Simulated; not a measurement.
# Quasiparticle gap of SnSe2 (1T monolayer), part 2 of 2

Aim: the quasiparticle gap of SnSe2 (1T monolayer), starting from PBE.

PBE, then G0W0 on it, plane waves, PAW. Known limits of the many-body steps: finite bands, screening cutoff and k mesh; no spin-orbit coupling in G0W0; screening cutoff under 40 eV in some runs.

So far. Step 2 (Relaxation): The program's warnings for this run: band table not solved further. Step 3 (The PBE band structure): Over mesh and path the gap is 0.775 eV, from k = (0.100, 0.000, 0.000) to k = (0.500, 0.000, 0.000). The least direct gap found is 1.118 eV, at k = (0.500, 0.000, 0.000). On the 6×6×1 mesh alone the same run gives 0.786 eV, so that mesh misses an edge of PBE: 0.786 − 0.775 = +0.011 eV.

## Step 4: The quasiparticle correction

G0W0 replaces the xc potential by a self-energy built once from the orbitals of the start. Levels are corrected in the window of bands that the input names, at points of the mesh.

This step: G0W0 on PBE, plane waves, PAW; PAW set soft_1.

The input, input.yaml:

```yaml
crystal:
  lattice:
    - [3.8291208145, 0.0, 0.0]
    - [-1.9145604073, 3.3161158995, 0.0]
    - [0.0, 0.0, 29.6]
  atoms:
    - { symbol: Sn, position: [0.0, 0.0, 0.5] }
    - { symbol: Se, position: [0.3333333333, 0.6666666667, 0.5539893705] }
    - { symbol: Se, position: [0.6666666667, 0.3333333333, 0.4460106295] }
  periodic: [true, true, false]
kpoints:
  mp_grid: { grid: [6, 6, 1] }
hamiltonian:
  xc: pbe
  pseudopotentials: { kind: paw, paw: { folder: soft_1 } }
scf:
  occupations: { method: fixed }
  convergence: { dr2_threshold: 1.0e-10 }
gw:
  n_empty_bands: 499
  ecut_chi: 70.0
  qp_bands: [v2, c2]
  qp_kpoints: band_edges
  screening: { model: contour_deformation }
```

The run is started by

```bash
$ dft run input.yaml --threads 3 --pin off --max-ram 92160MiB --backend cuda --events-out ev --progress --plain --runs-dir out --devices 1 --max-vram 13GiB
```

Numbers of over 12 decimals in the logs are rounded to 6 here.

The log of the run:

```text
GPUs: using 1 of 1 available (devices: 1).
[...]
GPU FFT provider: cuFFT
GPU libraries: cuBLAS 13.8.2, cuFFT 12.4.0, cuSOLVER 12.3.4
Crystal: 3 atoms, lattice volume = 375.855 Å³
Basis set: ecut = 420 eV, 7323 PW (Γ)
Bands: 28, of which v1, the nominal top of the filled ones, is band 23 counted from 1 (22 counted from 0)
Symmetry: 12 space group operations
[...]
k-points: 7 of 36
[...]
GPU buffer pool allocated for 145800 grid points (all kernels)
[...]
SCF iter  10: F=-16963.464108 eV  HF=-16963.464108 eV  |F-HF|=4.37e-11  |Δ(HF+E_count)|=  1.53e-10  Δρ=6.68e-8  dr2=1.38e-11  ethr=1.00e-12  ⟨swp⟩=21.1  Hψ=1261  notcnv=0
SCF 1 converged in 10 iterations: F = -16963.464108 eV  dr2 = 1.38e-11
[...]
the band table was solved once the SCF had ended and its energy, with any forces and stress, was formed, with the checks that follow a solve (1190 applications of the Hamiltonian). They found nothing against the state; the energy, forces and stress were not computed again (output.eigenvalues in the input reference)
[...]
G₀W₀ screening: q 1/7
[... further progress lines ...]
SCF converged after 10 iterations
Free energy (F): -16963.464108 eV
[...]
Internal energy: -16963.464108 eV  (E = F + TS)
E sigma→0 (E₀):  -16963.464108 eV
Fermi energy:    -5.980859 eV
[...]
--- Band table (eV; the first three rows and the last of 7) ---
  k-point 0: bands = [... 19 lower, -6.4301, -6.4301, -6.0430, -6.0430, -4.3816, -2.8575, -1.3478, -1.3478, ... 1 higher]
  k-point 1: bands = [... 19 lower, -7.2254, -7.0877, -6.9372, -5.9809, -3.7341, -2.1118, -1.0358 (-1.0358°), -0.8102, ... 1 higher]
  k-point 2: bands = [... 19 lower, -8.2313, -7.8639, -6.7285, -6.1902, -4.6768, -1.7998, -0.5925, -0.2721, ... 1 higher]
  k-point 6: bands = [... 19 lower, -9.6012, -9.2336, -6.8415, -6.8415, -4.1754, -0.7480, -0.7480, 0.6121, ... 1 higher]
  ° read free of the cell's end (the report's vacuum.weakly_bound_levels)
--- G₀W₀: contour deformation, 7 samples at zero and on the imaginary axis and 3 off it, 36 q-points, 499 empty bands' worth ---
  eigenvalues of the whole cell's RPA ε∞ on this k-mesh (on a slab, of 1 + 4πα/V) = 1.1718, 3.2866, 3.2866; static W/v taken at q = 0 is 0.509884
  gw.qp_kpoints: band_edges: 6 of 7 stored k-points solved, in 1 pass; an edge of the gap read off the rows below is read off those points alone
    valence top: of the k-points left out ik 5 came nearest to being solved in a further pass, in band 23 (counted from 1, as in the quasiparticle table): it holds the edge there only if its correction is more favourable than any solved in that band by at least 0.542 eV; those differ by 0.099 eV
    conduction bottom: of the k-points left out ik 5 came nearest to being solved in a further pass, in band 24 (counted from 1, as in the quasiparticle table): it holds the edge there only if its correction is more favourable than any solved in that band by at least 0.877 eV; those differ by 0.124 eV
    ik  band        ε_KS         Σx   Σc(E_QP)       V_xc       Z   E_QP_lin       E_QP  E_QP is
     0    22     -6.0430   -17.4890     1.5516   -15.4998  0.7127    -6.4881    -6.4805  root
     0    23     -6.0430   -17.4890     1.5516   -15.4998  0.7127    -6.4881    -6.4805  root
     0    24     -4.3816   -11.1425    -2.7295   -14.4212  0.7563    -3.8221    -3.8324  root
     0    25     -2.8575    -8.1766    -3.6176   -12.2917  0.7633    -2.3521    -2.3600  root
     1    22     -6.9372   -16.4303     2.1042   -13.7623  0.6942    -7.5207    -7.5010  root
     1    23     -5.9809   -17.4697     1.5646   -15.4580  0.7142    -6.4354    -6.4279  root
     1    24     -3.7341   -11.8178    -3.0167   -15.4334  0.7285    -3.1209    -3.1353  root
     1    25     -2.1118    -7.7629    -3.6074   -11.8602  0.7675    -1.6127    -1.6219  root
     2    22     -6.7285   -16.8928     2.0695   -14.2661  0.6985    -7.3038    -7.2857  root
     2    23     -6.1902   -17.3707     1.6695   -15.2317  0.7094    -6.6689    -6.6596  root
     2    24     -4.6768   -10.7045    -2.8526   -14.0760  0.7403    -4.1497    -4.1580  root
     2    25     -1.7998    -7.8911    -3.6761   -12.0715  0.7574    -1.2898    -1.2956  root
     3    22     -6.7162   -16.8703     2.0057   -14.3167  0.6972    -7.2777    -7.2641  root
     3    23     -6.3127   -17.3413     1.7300   -15.1349  0.7056    -6.8006    -6.7890  root
     3    24     -5.1950   -10.7103    -2.6225   -13.8122  0.7422    -4.7097    -4.7156  root
     3    25     -1.8866    -7.7572    -3.6958   -11.9378  0.7648    -1.3921    -1.4017  root
     4    22     -6.9045   -16.4799     1.8402   -14.1468  0.6906    -7.4098    -7.3973  root
     4    23     -6.4743   -16.9590     1.9048   -14.5175  0.7063    -7.0240    -7.0110  root
     4    24     -3.7951   -11.8600    -3.0702   -15.5334  0.7224    -3.1744    -3.1920  root
     4    25     -1.2842    -7.8064    -3.8925   -12.2273  0.7554    -0.7449    -0.7558  root
     6    22     -6.8415   -16.8288     2.0428   -14.2513  0.6925    -7.3918    -7.3763  root
     6    23     -6.8415   -16.8288     2.0428   -14.2513  0.6925    -7.3918    -7.3763  root
     6    24     -4.1754   -11.0837    -2.9958   -14.6533  0.7280    -3.5891    -3.6015  root
     6    25     -0.7480    -7.8996    -3.9316   -12.3685  0.7437    -0.1943    -0.2106  root
```

Elapsed: 54 s, on 1 × NVIDIA H100 80GB HBM3 (shared by 6 runs) with 3 threads of AMD EPYC 7R13 (Zen 3), shared host; peak memory 2 GiB; 81 s of CPU time.

Numbers from this step:

```
bands summed                                    : 522
plane waves in the screening matrix             : 527
q-points in the mesh                            : 36
G0W0 gap over the corrected points              : 1.712 eV
k of the valence top                            : 0, 0.1667, 0
k of the conduction bottom                      : 0, -0.5, 0
starting gap on the mesh                        : 0.7858 eV
Z at the valence top                            : 0.7142
Z at the conduction bottom                      : 0.7422
least direct G0W0 gap over the corrected points : 2.073 eV
```

Over 6 of 7 irreducible mesh points the G0W0 gap is 1.712 eV, from k = (0.000, 0.167, 0.000) to k = (0.000, -0.500, 0.000). The PBE gap of this run on the mesh is 0.786 eV. The two states that bound the G0W0 gap lie that far apart at the start, so the correction of the gap is 1.712 − 0.786 = +0.926 eV.

Labels follow the order of the start: v1 is the top filled band, c1 the lowest empty one; levels that stay degenerate share a row, the window can cut a multiplet, doubted levels are not marked in this list, bands outside the window were not corrected, and the list may be a part of the corrected levels. Levels before and after the correction, in eV, zero at the valence-band top of each column:

```tsv
	conduction bottom	valence top
Kohn-Sham	0.79	0.00
G0W0	1.71	0.00
```

```tsv
	level	occupation	energy (eV)
Kohn-Sham	(0 0.167 0) v2	2	-0.956
Kohn-Sham	(0 0.167 0) v1	2	0.000
Kohn-Sham	(0 0.167 0) c1	0	2.247
Kohn-Sham	(0 0.167 0) c2	0	3.869
Kohn-Sham	(0 -0.5 0) v2	2	-0.735
Kohn-Sham	(0 -0.5 0) v1	2	-0.332
Kohn-Sham	(0 -0.5 0) c1	0	0.786
Kohn-Sham	(0 -0.5 0) c2	0	4.094
G0W0	(0 0.167 0) v2	2	-1.073
G0W0	(0 0.167 0) v1	2	0.000
G0W0	(0 0.167 0) c1	0	3.293
G0W0	(0 0.167 0) c2	0	4.806
G0W0	(0 -0.5 0) v2	2	-0.836
G0W0	(0 -0.5 0) v1	2	-0.361
G0W0	(0 -0.5 0) c1	0	1.712
G0W0	(0 -0.5 0) c2	0	5.026
```

The parts of the quasiparticle energy for the two states that bound the G0W0 gap, in eV on the run's own scale (QP = start + Σx + Σc − Vxc, with Σc at the quasiparticle energy):

```tsv
edge	k	band	start	Σx	Σc	Vxc	Z	QP
valence top	(0.000, 0.167, 0.000)	23	−5.981	−17.470	1.565	−15.458	0.714	−6.428
conduction bottom	(0.000, -0.500, 0.000)	24	−5.195	−10.710	−2.623	−13.812	0.742	−4.716
```

## Step 5: Spin-orbit coupling in PBE

This run has two-component orbitals with spin-orbit coupling.

This step: DFT, PBE with spin-orbit coupling, plane waves, PAW; PAW set soft_1.

The input, input.yaml:

```yaml
crystal:
  lattice:
    - [3.8291208145, 0.0, 0.0]
    - [-1.9145604073, 3.3161158995, 0.0]
    - [0.0, 0.0, 29.6]
  atoms:
    - { symbol: Sn, position: [0.0, 0.0, 0.5] }
    - { symbol: Se, position: [0.3333333333, 0.6666666667, 0.5539893705] }
    - { symbol: Se, position: [0.6666666667, 0.3333333333, 0.4460106295] }
  periodic: [true, true, false]
kpoints:
  mp_grid: { grid: [6, 6, 1] }
  band_path:
    path:
      - [0.0, 0.0, 0.0]
      - [0.5, 0.0, 0.0]
      - [0.3333333333, 0.3333333333, 0.0]
      - [0.1, 0.0, 0.0]
    npoints: 1
hamiltonian:
  xc: pbe
  pseudopotentials: { kind: paw_fr, paw: { folder: soft_1 } }
scf:
  occupations: { method: fermi_dirac, width: 0.02 }
  n_extra_bands: 10
magnetization:
  noncollinear: true
  spin_orbit: true
output:
  eigenvalues: true
  forces: true
  stress: true
```

The log of the run:

```text
[...]
GPUs: using 1 of 1 available (devices: 1).
[...]
non-collinear run that drives no moment, with spin-orbit: no starting moment large enough to seed its density (crystal.atoms[].spin), no starting occupations that ask for one, no magnetisation constraint and no magnetic field, so the semilocal B_xc is pinned to zero
[...]
GPU FFT provider: cuFFT
GPU libraries: cuBLAS 13.8.2, cuFFT 12.4.0, cuSOLVER 12.3.4
Crystal: 3 atoms, lattice volume = 375.855 Å³
Basis set: ecut = 420 eV, 7323 PW (Γ), exchange–correlation on 54×54×400 points (8 copies of the dense FFT grid, shifted against one another)
Bands: 56, of which v1, the nominal top of the filled ones, is band 46 counted from 1 (45 counted from 0)
Symmetry: 12 space group operations + 12 with time reversal
[...]
k-points: 7 of 36
Projection manifold: j_resolved (fully-relativistic pseudo-atomic orbitals)
[...]
GPU buffer pool allocated for 145800 grid points (all kernels)
[...]
SCF iter   1: F=—  HF=-16966.212795 eV  |F-HF|=—  |Δ(HF+E_count)|=         —  Δρ=1.36e-2  dr2=1.03e0  dr2_m=0.00e0 (ungated)  ethr=2.27e-3  |M|=0.00e0 ∫|m|=0.00e0 μB  |m|>n=0.0e0 m-floor=0.0e0 τ_xc=0.0e0  β_m=0.30  ⟨swp⟩=1.4  Hψ=1534  notcnv=0
[...]
spin=Noncollinear: Resta preconditioning applied to the charge; magnetization (m_x, m_y, m_z) channels mix plain (no charge-response kernel on spin).
SCF iter   2: F=—  HF=-16965.979708 eV  |F-HF|=—  |Δ(HF+E_count)|=   2.33e-1  Δρ=8.32e-3  dr2=2.77e-1  dr2_m=0.00e0 (ungated)  ethr=2.25e-3  |M|=0.00e0 ∫|m|=0.00e0 μB  |m|>n=0.0e0 m-floor=0.0e0 τ_xc=0.0e0  β_m=0.44  ⟨swp⟩=3.1  Hψ=274  notcnv=0
[...]
SCF iter   8: F=-16965.937111 eV  HF=-16965.937111 eV  |F-HF|=3.18e-9  |Δ(HF+E_count)|=   4.47e-7  Δρ=2.14e-6  dr2=2.24e-8  dr2_m=0.00e0 (ungated)  ethr=2.17e-10  |M|=0.00e0 ∫|m|=0.00e0 μB  |m|>n=0.0e0 m-floor=0.0e0 τ_xc=0.0e0  ⟨swp⟩=19.4  Hψ=1255  notcnv=0
SCF 1 converged in 8 iterations: F = -16965.937111 eV  dr2 = 2.24e-8
[...]
concurrent solve slots: 2 of 3 are kept, ahead of what memory takes: no pass of the eigensolver takes more rounds on 2
[...]
SCF converged after 8 iterations
Magnetization: |M| = 0.0000 μB,  M = (+0.0000, +0.0000, +0.0000) μB
Absolute magnetization: 0.0000 μB (∫|m|)
  site 0: m = (+0.0000, +0.0000, +0.0000) μB, |m| = 0.0000 μB  (R = 1.13 Å)
  site 1: m = (+0.0000, +0.0000, +0.0000) μB, |m| = 0.0000 μB  (R = 1.13 Å)
  site 2: m = (+0.0000, +0.0000, +0.0000) μB, |m| = 0.0000 μB  (R = 1.13 Å)
Free energy (F): -16965.937111 eV
[...]
Internal energy: -16965.937111 eV  (E = F + TS)
E sigma→0 (E₀):  -16965.937111 eV
Fermi energy:    -5.550246 eV
[...]
--- Forces (eV/Å), atoms counted from 1 ---
  atom   1  Sn     0.00000000     0.00000000     0.00000000
  atom   2  Se    -0.00000000    -0.00000000     0.08572702
  atom   3  Se     0.00000000     0.00000000    -0.08572702
  max |Σ_I F_I| component: 1.16e-18 eV/Å
--- 2D stress c σ (N/m, compression-positive) ---
        1.010677       0.000000       0.000000
        0.000000       1.010677       0.000000
        0.000000       0.000000       0.000000
  P = ½ c Tr σ = 1.0107 N/m
--- Band table (eV; the first three rows and the last of 7) ---
  k-point 0: bands = [... 42 lower, -6.1878, -6.1878, -5.9064, -5.9064, -4.3650, -4.3650, -2.8976, -2.8976, ... 6 higher]
  k-point 1: bands = [... 42 lower, -6.9043, -6.9043, -5.9686, -5.9686, -3.7284, -3.7284, -2.1475, -2.1475, ... 6 higher]
  k-point 2: bands = [... 42 lower, -6.7518, -6.7518, -6.1680, -6.1680, -4.6658, -4.6658, -1.8191, -1.8191, ... 6 higher]
  k-point 6: bands = [... 42 lower, -6.8753, -6.8753, -6.8035, -6.8035, -4.1688, -4.1688, -0.8442, -0.8442, ... 6 higher]
  ° read free of the cell's end (the report's vacuum.weakly_bound_levels)
```

The job ended after 9 s (1 × NVIDIA H100 80GB HBM3 (shared by 6 runs) with 3 threads; peak memory 1.1 GiB; 11 s of CPU time).

This step gave:

- gap: 0.7295 eV
- valence top at: Γ
- conduction bottom at: M
- least direct gap: 1.104 eV
- cell height: 29.60 Å
- thickness between outer atoms: 3.196 Å
- ionisation potential (top face): 5.906 eV
- electron affinity (top face): 5.177 eV

Over mesh and listed points the gap is 0.730 eV, from k = Γ to k = (0.500, 0.000, 0.000). The least direct gap found is 1.104 eV, at k = (0.500, 0.000, 0.000). PBE+SOC against PBE: 0.730 − 0.775 = −0.045 eV. Mesh, set of files and cutoff are the same, but the valence top lies at another k point, so this need not be the shift of one pair of states. The spin-orbit run sees mesh and listed points alone, so its gap is an upper bound: the coupling can move an edge off these points, and the change over the zone, its sign included where it is small, is not known.

## Step 6: The runs together

Each gap is the least one over the points named; times are wall times on shared hosts, not benchmarks. A G0W0 time includes the run's own self-consistent start. Runs with listed points see these and the mesh alone, so an edge that moves elsewhere is missed. Rows marked * are further runs, not shown as steps, whose inputs differ from the G0W0 step on the same start in the columns given; solver thresholds can differ too. Symmetry makes (0.500, 0.000, 0.000) and (0.000, -0.500, 0.000) one point.

```tsv
level	mesh	files, cutoff	bands summed, screening	points	gap (eV)	valence top	conduction bottom	least direct gap (eV)	time
PBE	6×6×1	soft_1 PAW, 420 eV	-	mesh and path	0.775	(0.100, 0.000, 0.000)	(0.500, 0.000, 0.000)	1.118	16 s
PBE+SOC	6×6×1	soft_1 PAW, 420 eV	-	mesh and listed points	0.730	Γ	(0.500, 0.000, 0.000)	1.104	9 s
G0W0@PBE*	6×6×1	soft_1 PAW, 420 eV	222, 38 eV	6 of 7 irreducible mesh points	1.687	(0.000, 0.167, 0.000)	(0.000, -0.500, 0.000)	2.070	26 s
G0W0@PBE	6×6×1	soft_1 PAW, 420 eV	522, 70 eV	6 of 7 irreducible mesh points	1.712	(0.000, 0.167, 0.000)	(0.000, -0.500, 0.000)	2.073	54 s
```

## Step 7: Summary of results

* PBE gap over mesh and path: 0.775 eV, from k = (0.100, 0.000, 0.000) to k = (0.500, 0.000, 0.000)
* G0W0@PBE gap over 6 of 7 irreducible mesh points: 1.712 eV, from k = (0.000, 0.167, 0.000) to k = (0.000, -0.500, 0.000)
* PBE+SOC gap over mesh and listed points: 0.730 eV
* GW settings: 6×6×1 mesh, 499 empty bands, screening to 70 eV, PAW set soft_1 files
* known limits: finite bands, screening cutoff and k mesh; no spin-orbit coupling in G0W0; screening cutoff under 40 eV in some runs

In words: Over 6 of 7 irreducible mesh points the G0W0 gap is 1.712 eV, from k = (0.000, 0.167, 0.000) to k = (0.000, -0.500, 0.000). The PBE gap of this run on the mesh is 0.786 eV. The two states that bound the G0W0 gap lie that far apart at the start, so the correction of the gap is 1.712 − 0.786 = +0.926 eV. The valence state moves by −6.428 − (−5.981) = −0.447 eV and the conduction state by −4.716 − (−5.195) = +0.479 eV, on the run's own scale; with 222 bands the edge states move by −0.158 and +0.744 eV, so the split between the edges depends on the bands and cutoff. Over mesh and path, PBE puts the valence top at k = (0.100, 0.000, 0.000), where no G0W0 correction was computed. The G0W0 gap over the whole zone is therefore not known from this run; at its settings it can only be equal to or under the 1.712 eV found, and no correction is carried over from another point. For the start itself the gap is 0.775 eV over mesh and path and 0.786 eV on the mesh of the G0W0 run. From 222 bands and 38 eV to 522 bands and 70 eV the gap moves by 1.712 − 1.687 = +0.025 eV; bands and screening cutoff rise together, so their parts are not told apart. Two runs can't test a law of convergence, so the limit is not known. PBE+SOC against PBE: 0.730 − 0.775 = −0.045 eV. Mesh, set of files and cutoff are the same, but the valence top lies at another k point, so this need not be the shift of one pair of states. The spin-orbit run sees mesh and listed points alone, so its gap is an upper bound: the coupling can move an edge off these points, and the change over the zone, its sign included where it is small, is not known. What spin-orbit coupling does to the G0W0 levels was not computed, so no sum with the G0W0 gap is formed. The G0W0 runs are scalar-relativistic. No pair of G0W0 runs that differ in the mesh alone is shown (6×6×1 is a supercell whose nearest images lie 23 Å apart), so the error from the mesh is not known here. G0W0 is shown with one set of atomic data (soft_1 PAW), so the error from the files is not known here. A screening cutoff under 40 eV is crude: G0W0@PBE with 222 bands at 38 eV.

[Paths, hosts, dates, memory and timing lines, banners, echoed tables and standing remarks are left out of the program output.]

[Logs are printed without paths, hosts, clocks, repeated set-up lines and the standing remarks that a program may print on its own settings, such as how far it seeks lower states.]

[Runs of the session that timed out or met a known fault of the program may be left out.]

[Cells called generated may have been cut or substituted from an entry of the Crystallography Open Database or the Materials Project.]

[Hosts, paths, dates, database ids (printed as entryN), source tags and the programs' standing remarks are cut or masked in the printed files.]
